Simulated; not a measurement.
**P (aligned bilayer): band gap by G0W0 on PBE**

Wanted: the gap of P (aligned bilayer) with a many-body correction, and the time that it takes.

Calculated with an electronic-structure code; PBE, then G0W0 on it, plane waves, PAW.

Report form: the programs' logs are mostly left out.

**1. Set-up**

The cell holds 4 atoms: 4 P. Its edges and angles: a = 3.270 Å, b = 3.270 Å, c = 38.800 Å, α = 90.0°, β = 90.0°, γ = 120.0°. Regions: layer 1 (P-hc), 2 atoms (2 P); layer 2 (P-hc), 2 atoms (2 P). Vacuum lies along c.

The start is a generated structure, not a measured one. At the settings of the band run the largest force is still 0.11 eV/Å. The Coulomb interaction is cut off across the vacuum.

**2. Relaxing the structure**

The structure is relaxed first.

This step: DFT, PBE-D3(BJ), plane waves, PAW; PAW set soft_1.

input.yaml

```yaml
crystal:
  lattice:
    - [3.27, 0.0, 0.0]
    - [-1.635, 2.8319030704, 0.0]
    - [0.0, 0.0, 38.8]
  atoms:
    - { symbol: P, position: [0.3333333333, 0.6666666667, 0.4574742268] }
    - { symbol: P, position: [0.6666666667, 0.3333333333, 0.4255154639] }
    - { symbol: P, position: [0.6666666667, 0.3333333333, 0.5744845361] }
    - { symbol: P, position: [0.0, 0.0, 0.5425257732] }
  periodic: [true, true, false]
kpoints:
  mp_grid: { grid: [9, 9, 1] }
hamiltonian:
  xc: pbe
  dispersion: d3bj
  pseudopotentials: { kind: paw, paw: { folder: soft_1 } }
scf:
  occupations: { method: fermi_dirac, width: 0.02 }
relax:
  f_tol: 0.01
  max_steps: 100
```

Launch:

```sh
$ dft run input.yaml --threads 32 --pin off --max-ram 82944MiB --backend cuda --events-out ev --progress --plain --runs-dir out --devices 1 --max-vram 78GiB
```

Run time: 1.3 s. Hardware: 1 × NVIDIA GB200 (shared by 2 runs) with 32 threads of Arm Neoverse V2, shared host; peak memory 1.1 GiB; 2.8 s of CPU time.

No atom moved by 0.005 Å in the relaxation.

**3. Bands along the symmetry lines**

Levels along a band path and on the mesh show where this functional puts the band edges.

This step: DFT, PBE, plane waves, PAW; PAW set soft_1.

The cell differs from the one that the last finished run ended in (c 38.800 → 34.800 Å).

input.yaml

```yaml
crystal:
  lattice:
    - [3.27, 0.0, 0.0]
    - [-1.635, 2.8319030704, 0.0]
    - [0.0, 0.0, 34.8]
  atoms:
    - { symbol: P, position: [0.3333333333, 0.6666666667, 0.4525862069] }
    - { symbol: P, position: [0.6666666667, 0.3333333333, 0.416954023] }
    - { symbol: P, position: [0.6666666667, 0.3333333333, 0.583045977] }
    - { symbol: P, position: [0.0, 0.0, 0.5474137931] }
  periodic: [true, true, false]
kpoints:
  mp_grid: { grid: [6, 6, 1] }
  band_path:
    path:
      - [0, 0, 0]
      - [0.5, 0, 0]
      - [0.3333333333333, 0.3333333333333, 0]
      - [0, 0, 0]
    npoints: 10
hamiltonian:
  xc: pbe
  pseudopotentials: { kind: paw, paw: { folder: soft_1 } }
scf:
  occupations: { method: fermi_dirac, width: 0.02 }
  n_extra_bands: 5
output:
  eigenvalues: true
  forces: true
  stress: true
```

It took 2.1 s on 1 × NVIDIA GB200 (shared by 2 runs) with 32 threads; peak memory 1 GiB; 5.4 s of CPU time.

This step gave:

```
filled bands                    : 10
gap                             : 1.107 eV
valence top at                  : k = (0.100, 0.100, 0.000)
conduction bottom at            : k = (0.350, 0.000, 0.000)
least direct gap                : 1.664 eV
cell height                     : 34.8 Å
thickness between outer atoms   : 5.780 Å
ionisation potential (top face) : 5.577 eV
electron affinity (top face)    : 4.470 eV
```

Over mesh and path the gap is 1.107 eV, from k = (0.100, 0.100, 0.000) to k = (0.350, 0.000, 0.000). The least direct gap found is 1.664 eV, at k = (0.300, 0.000, 0.000). On the 6×6×1 mesh alone the same run gives 1.154 eV, so that mesh misses an edge of PBE: 1.154 − 1.107 = +0.047 eV.

Electronic bands along the path, in eV, zero at the top of the highest nominally filled band:

```tsv
point	band 7	band 8	band 9	band 10	band 11	band 12	band 13	band 14
Γ	-0.72	-0.72	-0.72	-0.13	3.20	3.26	3.26	3.29
halfway	-2.09	-2.05	-1.16	-0.13	1.63	1.78	4.17	4.60
M	-2.91	-2.87	-2.32	-1.64	1.29	1.50	2.31	3.52
halfway	-3.20	-3.17	-2.17	-1.65	1.94	2.77	3.50	3.66
K	-2.45	-2.42	-2.42	-2.25	1.55	1.55	4.21	4.92
halfway	-3.38	-3.34	-1.05	-0.16	2.70	3.22	3.60	3.71
Γ	-0.72	-0.72	-0.72	-0.13	3.20	3.26	3.26	3.29
```

**4. The quasiparticle correction**

G0W0 replaces the xc potential by a self-energy built once from the orbitals of the start. Levels are corrected in the window of bands that the input names, at points of the mesh.

This step: G0W0 on PBE, plane waves, PAW; PAW set soft_1.

input.yaml, the sections that differ from step 3:

```yaml
kpoints:
  mp_grid: { grid: [6, 6, 1] }
scf:
  occupations: { method: fixed }
  convergence: { dr2_threshold: 1.0e-10 }
gw:
  n_empty_bands: 298
  ecut_chi: 72.0
  qp_bands: [v2, c2]
  qp_kpoints: band_edges
  screening: { model: contour_deformation }
# crystal, hamiltonian: as in step 3
# output: removed
```

Run time: 5.3 s. Hardware: 1 × NVIDIA GB200 (shared by 2 runs) with 32 threads; peak memory 1.5 GiB; 19 s of CPU time.

This step gave:

```
bands summed                                    : 308
plane waves in the screening matrix             : 433
q-points in the mesh                            : 36
G0W0 gap over the corrected points              : 2.154 eV
k of the valence top                            : 0, 0.1667, 0
k of the conduction bottom                      : 0, 0.3333, 0
starting gap on the mesh                        : 1.154 eV
Z at the valence top                            : 0.7334
Z at the conduction bottom                      : 0.7551
least direct G0W0 gap over the corrected points : 2.683 eV
```

Over 6 of 7 irreducible mesh points the G0W0 gap is 2.154 eV, from k = (0.000, 0.167, 0.000) to k = (0.000, 0.333, 0.000). The PBE gap of this run on the mesh is 1.154 eV. The two states that bound the G0W0 gap lie that far apart at the start, so the correction of the gap is 2.154 − 1.154 = +1.000 eV.

Labels follow the order of the start: v1 is the top filled band, c1 the lowest empty one; levels that stay degenerate share a row, the window can cut a multiplet, doubted levels are not marked in this list, bands outside the window were not corrected, and the list may be a part of the corrected levels. Levels before and after the correction, in eV, zero at the valence-band top of each column:

```tsv
	conduction bottom	valence top
Kohn-Sham	1.15	0.00
G0W0	2.15	0.00
```

```tsv
	level	occupation	energy (eV)
Kohn-Sham	(0 0.167 0) v2	2	-1.388
Kohn-Sham	(0 0.167 0) v1	2	0.000
Kohn-Sham	(0 0.167 0) c1	0	2.327
Kohn-Sham	(0 0.167 0) c2	0	2.382
Kohn-Sham	(0 0.333 0) v2	2	-1.207
Kohn-Sham	(0 0.333 0) v1	2	-0.591
Kohn-Sham	(0 0.333 0) c1	0	1.154
Kohn-Sham	(0 0.333 0) c2	0	1.614
G0W0	(0 0.167 0) v2	2	-1.490
G0W0	(0 0.167 0) v1	2	0.000
G0W0	(0 0.167 0) c1	0	3.443
G0W0	(0 0.167 0) c2	0	3.511
G0W0	(0 0.333 0) v2	2	-1.226
G0W0	(0 0.333 0) v1	2	-0.529
G0W0	(0 0.333 0) c1	0	2.154
G0W0	(0 0.333 0) c2	0	2.625
```

The parts of the quasiparticle energy for the two states that bound the G0W0 gap, in eV on the run's own scale (QP = start + Σx + Σc − Vxc, with Σc at the quasiparticle energy):

```tsv
edge	k	band	start	Σx	Σc	Vxc	Z	QP
valence top	(0.000, 0.167, 0.000)	10	−5.590	−14.895	1.429	−13.022	0.733	−6.035
conduction bottom	(0.000, 0.333, 0.000)	11	−4.436	−8.186	−3.503	−12.243	0.755	−3.881
```

**5. The runs together**

Each gap is the least one over the points named; times are wall times on shared hosts, not benchmarks. A G0W0 time includes the run's own self-consistent start.

```tsv
level	mesh	files, cutoff	bands summed, screening	points	gap (eV)	valence top	conduction bottom	least direct gap (eV)	time
PBE	6×6×1	soft_1 PAW, 420 eV	-	mesh and path	1.107	(0.100, 0.100, 0.000)	(0.350, 0.000, 0.000)	1.664	2.1 s
G0W0@PBE	6×6×1	soft_1 PAW, 420 eV	308, 72 eV	6 of 7 irreducible mesh points	2.154	(0.000, 0.167, 0.000)	(0.000, 0.333, 0.000)	2.683	5.3 s
```

**6. What came out**

```json
{
 "PBE gap over mesh and path": "1.107 eV, from k = (0.100, 0.100, 0.000) to k = (0.350, 0.000, 0.000)",
 "G0W0@PBE gap over 6 of 7 irreducible mesh points": "2.154 eV, from k = (0.000, 0.167, 0.000) to k = (0.000, 0.333, 0.000)",
 "GW settings": "6×6×1 mesh, 298 empty bands, screening to 72 eV, PAW set soft_1 files",
 "known limits": "finite bands, screening cutoff and k mesh; no spin-orbit coupling in G0W0"
}
```

What this shows: Over 6 of 7 irreducible mesh points the G0W0 gap is 2.154 eV, from k = (0.000, 0.167, 0.000) to k = (0.000, 0.333, 0.000). The PBE gap of this run on the mesh is 1.154 eV. The two states that bound the G0W0 gap lie that far apart at the start, so the correction of the gap is 2.154 − 1.154 = +1.000 eV. The valence state moves by −6.035 − (−5.590) = −0.445 eV and the conduction state by −3.881 − (−4.436) = +0.555 eV, on the run's own scale; how far single levels stand from their limit in bands is not shown. Over mesh and path, PBE puts the valence top at k = (0.100, 0.100, 0.000) and conduction bottom at k = (0.350, 0.000, 0.000), where no G0W0 correction was computed. The G0W0 gap over the whole zone is therefore not known from this run; at its settings it can only be equal to or under the 2.154 eV found, and no correction is carried over from another point. For the start itself the gap is 1.107 eV over mesh and path and 1.154 eV on the mesh of the G0W0 run. No second run with other bands and screening cutoff is shown, so the distance to the basis limit is not known. The G0W0 runs are scalar-relativistic. No pair of G0W0 runs that differ in the mesh alone is shown (6×6×1 is a supercell whose nearest images lie 20 Å apart), so the error from the mesh is not known here. G0W0 is shown with one set of atomic data (soft_1 PAW), so the error from the files is not known here.

[Paths, hosts, dates, memory and timing lines, banners, echoed tables and standing remarks are left out of the program output.]

[Logs are printed without paths, hosts, clocks, repeated set-up lines and the standing remarks that a program may print on its own settings, such as how far it seeks lower states.]

[Runs of the session that timed out or met a known fault of the program may be left out.]

[Cells called generated may have been cut or substituted from an entry of the Crystallography Open Database or the Materials Project.]

[Hosts, paths, dates, database ids (printed as entryN), source tags and the programs' standing remarks are cut or masked in the printed files.]
